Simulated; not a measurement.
# Which metal contacts honeycomb BP? The Schottky-Mott estimate

If a metal and one layer of honeycomb BP lined up by their vacuum levels alone, the barrier for electrons would be the work function less the affinity, and that for holes the ionisation energy less the work function. What does that give for common contact metals?

How it was computed: unnamed code, plane waves with PAW datasets (the program's set soft_2), PBE. Layers: cell and atoms relaxed with a dispersion term, band edges read against the vacuum level. Here the gap is 0.89 eV, the ionisation energy 5.11 eV and the affinity 4.22 eV. Metals: relaxed slabs of 7 layers at the tabulated experimental lattice constant, Fermi-Dirac smearing of 0.1 eV, Ni with spin. Labels allow 0.1 eV either way.

Results:

| metal | work function (eV) | barrier for electrons (eV) | barrier for holes (eV) | by the rule |
| --- | --- | --- | --- | --- |
| Sc(0001) | 3.59 | −0.63 | 1.52 | no barrier for electrons |
| Al(111) | 4.03 | −0.19 | 1.08 | no barrier for electrons |
| Hf(0001) | 4.33 | 0.11 | 0.78 | favours electrons |
| Ti(0001) | 4.37 | 0.15 | 0.74 | favours electrons |
| Ag(111) | 4.49 | 0.27 | 0.62 | favours electrons |
| Mo(110) | 4.56 | 0.34 | 0.55 | favours electrons |
| Cu(111) | 4.82 | 0.60 | 0.29 | favours holes |
| W(110) | 4.84 | 0.62 | 0.27 | favours holes |
| Ru(0001) | 5.01 | 0.79 | 0.10 | favours holes |
| Ni(111) | 5.06 | 0.84 | 0.05 | at the valence edge |
| Pd(111) | 5.24 | 1.02 | −0.13 | no barrier for holes |
| Au(111) | 5.27 | 1.05 | −0.16 | no barrier for holes |
| Pt(111) | 5.71 | 1.49 | −0.60 | no barrier for holes |

**Reading.** By the rule the Fermi level lies over the conduction edge for 2, inside the gap for 8 and under the valence edge for 3 of the 13 metals. The middle of the gap lies 4.67 eV under the vacuum level: metals with a smaller work function favour electrons, those with a larger one holes. Worked for Cu(111): 4.82 − 4.22 = 0.60 eV and 5.11 − 4.82 = 0.29 eV, which add up to the gap, 0.89 eV.

**Limits.** This is the limit without any interaction. A real contact lowers the metal's work function by compressing its electron tail, moves charge and can pin the Fermi level, so barriers at bonded contacts depend far less on the metal; van der Waals contacts come nearer to the rule. The layer is built from a prototype, and its stability was not tested. PBE gaps usually lie under quasiparticle gaps, which makes the two barriers together too small, and a missing barrier can be an artefact of that. Spin-orbit coupling is left out. The table is a selection: not every member that was run is listed.

Wall times in the study that this comes from, which may hold more runs than are used here, on shared hosts:

| run | level | formula | atoms | k-mesh | cutoff | hardware | runs | wall time |
| --- | --- | --- | --- | --- | --- | --- | --- | --- |
| cell relaxation | PBE-D3(BJ) | BP | 2 | 12×12×1 | 420 eV | 2 threads of Arm Neoverse V1 | 1 | 9.5 s |
| SCF, bands and DOS | PBE-D3(BJ) | BP | 2 | 18×18×1 | 420 eV | 2 threads of Arm Neoverse V1 | 1 | 5.2 s |
| SCF and bands | PBE-D3(BJ) | BP | 2 | 18×18×1 | 420 eV | 2 threads of Arm Neoverse V1 | 2 | 5.6 s each |
| SCF | PBE | Sc | 7 | 14×14×1 | 420 eV to 1350 eV | 2 threads of Intel Xeon 6975P-C (Granite Rapids) | 3 | 40 s to 3.2 min each |
| SCF | LDA | Sc | 7 | 14×14×1 | 420 eV to 1061.2 eV | 2 threads of Intel Xeon 6975P-C (Granite Rapids) | 2 | 42 s to 3.1 min each |
| SCF | PBEsol | Sc | 7 | 14×14×1 | 420 eV | 2 threads of Intel Xeon 6975P-C (Granite Rapids) | 1 | 42 s |
| SCF | RPBE | Sc | 7 | 14×14×1 | 420 eV | 2 threads of Intel Xeon 6975P-C (Granite Rapids) | 1 | 43 s |
| SCF | r2SCAN | Sc | 7 | 14×14×1 | 500 eV | 2 threads of Intel Xeon 6975P-C (Granite Rapids) | 1 | 67 s |
| relaxation of atoms | PBE | Sc | 7 | 14×14×1 | 420 eV | 2 threads of Intel Xeon 6975P-C (Granite Rapids) | 1 | 50 s |
| SCF | PBE | Al | 7 | 16×16×1 | 420 eV to 570 eV | 2 threads of Arm Neoverse V2 | 3 | 8.6 to 12 s each |
| SCF | LDA | Al | 7 | 16×16×1 | 420 eV to 598.7 eV | 2 threads of Arm Neoverse V2 | 2 | 8.1 to 12 s each |
| SCF | PBEsol | Al | 7 | 16×16×1 | 420 eV | 2 threads of Arm Neoverse V2 | 1 | 7.6 s |
| SCF | RPBE | Al | 7 | 16×16×1 | 420 eV | 2 threads of Arm Neoverse V2 | 1 | 7.6 s |
| SCF | r2SCAN | Al | 7 | 16×16×1 | 500 eV | 2 threads of Arm Neoverse V2 | 1 | 16 s |
| relaxation of atoms | PBE | Al | 7 | 16×16×1 | 420 eV | 2 threads of Arm Neoverse V2 | 1 | 13 s |
| SCF | PBE | Hf | 7 | 15×15×1 | 420 eV to 1230 eV | 4 threads of Intel Xeon 6975P-C (Granite Rapids) | 3 | 51 s to 2.9 min each |
| SCF | LDA | Hf | 7 | 15×15×1 | 420 eV to 789.1 eV | 4 threads of Intel Xeon 6975P-C (Granite Rapids) | 2 | 45 to 48 s each |
| SCF | PBEsol | Hf | 7 | 15×15×1 | 420 eV | 4 threads of Intel Xeon 6975P-C (Granite Rapids) | 1 | 49 s |
| SCF | RPBE | Hf | 7 | 15×15×1 | 420 eV | 4 threads of Intel Xeon 6975P-C (Granite Rapids) | 1 | 49 s |
| SCF | r2SCAN | Hf | 7 | 15×15×1 | 500 eV | 4 threads of Intel Xeon 6975P-C (Granite Rapids) | 1 | 85 s |
| relaxation of atoms | PBE | Hf | 7 | 15×15×1 | 420 eV | 4 threads of Intel Xeon 6975P-C (Granite Rapids) | 1 | 2.8 min |
| SCF | PBE, spin-orbit | Hf | 7 | 15×15×1 | 420 eV | 4 threads of Intel Xeon 6975P-C (Granite Rapids) | 1 | 5.3 min |
| SCF | PBE | Ti | 7 | 16×16×1 | 420 eV to 1230 eV | 2 threads of Arm Neoverse N1 | 3 | 63 s to 7.6 min each |
| SCF | LDA | Ti | 7 | 16×16×1 | 420 eV to 1142.9 eV | 2 threads of Arm Neoverse N1 | 2 | 63 s to 6.5 min each |
| SCF | PBEsol | Ti | 7 | 16×16×1 | 420 eV | 2 threads of Arm Neoverse N1 | 1 | 62 s |
| SCF | RPBE | Ti | 7 | 16×16×1 | 420 eV | 2 threads of Arm Neoverse N1 | 1 | 60 s |
| SCF | r2SCAN | Ti | 7 | 16×16×1 | 500 eV | 2 threads of Arm Neoverse N1 | 1 | 2.1 min |
| relaxation of atoms | PBE | Ti | 7 | 16×16×1 | 420 eV | 2 threads of Arm Neoverse N1 | 1 | 3.1 min |
| SCF | PBE | various | 7 | 16×16×1 to 18×18×1 | 420 eV to 1800 eV | 4 threads of Arm Neoverse N1 | 24 | 37 s to 23 min each |
| SCF | LDA | various | 7 | 16×16×1 to 18×18×1 | 420 eV to 1251.7 eV | 4 threads of Arm Neoverse N1 | 16 | 36 s to 5.9 min each |
| SCF | PBEsol | various | 7 | 16×16×1 to 18×18×1 | 420 eV | 4 threads of Arm Neoverse N1 | 8 | 37 s to 1.7 min each |
| SCF | RPBE | various | 7 | 16×16×1 to 18×18×1 | 420 eV | 4 threads of Arm Neoverse N1 | 8 | 36 s to 1.7 min each |
| SCF | r2SCAN | various | 7 | 16×16×1 to 18×18×1 | 500 eV | 4 threads of Arm Neoverse N1 | 8 | 73 s to 3.1 min each |
| relaxation of atoms | PBE | various | 7 | 16×16×1 to 18×18×1 | 420 eV | 4 threads of Arm Neoverse N1 | 8 | 82 s to 4.4 min each |
| SCF | PBE, spin-orbit | various | 7 | 16×16×1 to 17×17×1 | 420 eV | 4 threads of Arm Neoverse N1 | 7 | 4.8 to 13 min each |
| SCF | PBE, spin-polarised | Ni | 7 | 19×19×1 | 420 eV to 1400 eV | 4 threads of Arm Neoverse N1 | 2 | 2.9 to 15 min each |
| SCF | LDA, spin-polarised | Ni | 7 | 19×19×1 | 420 eV to 1333.4 eV | 4 threads of Arm Neoverse N1 | 2 | 3.7 to 14 min each |
| SCF | PBEsol, spin-polarised | Ni | 7 | 19×19×1 | 420 eV | 4 threads of Arm Neoverse N1 | 1 | 2.9 min |
| SCF | RPBE, spin-polarised | Ni | 7 | 19×19×1 | 420 eV | 4 threads of Arm Neoverse N1 | 1 | 2.8 min |
| SCF | r2SCAN, spin-polarised | Ni | 7 | 19×19×1 | 500 eV | 4 threads of Arm Neoverse N1 | 1 | 34 min |
| relaxation of atoms | PBE, spin-polarised | Ni | 7 | 19×19×1 | 420 eV | 4 threads of Arm Neoverse N1 | 1 | 4.9 min |
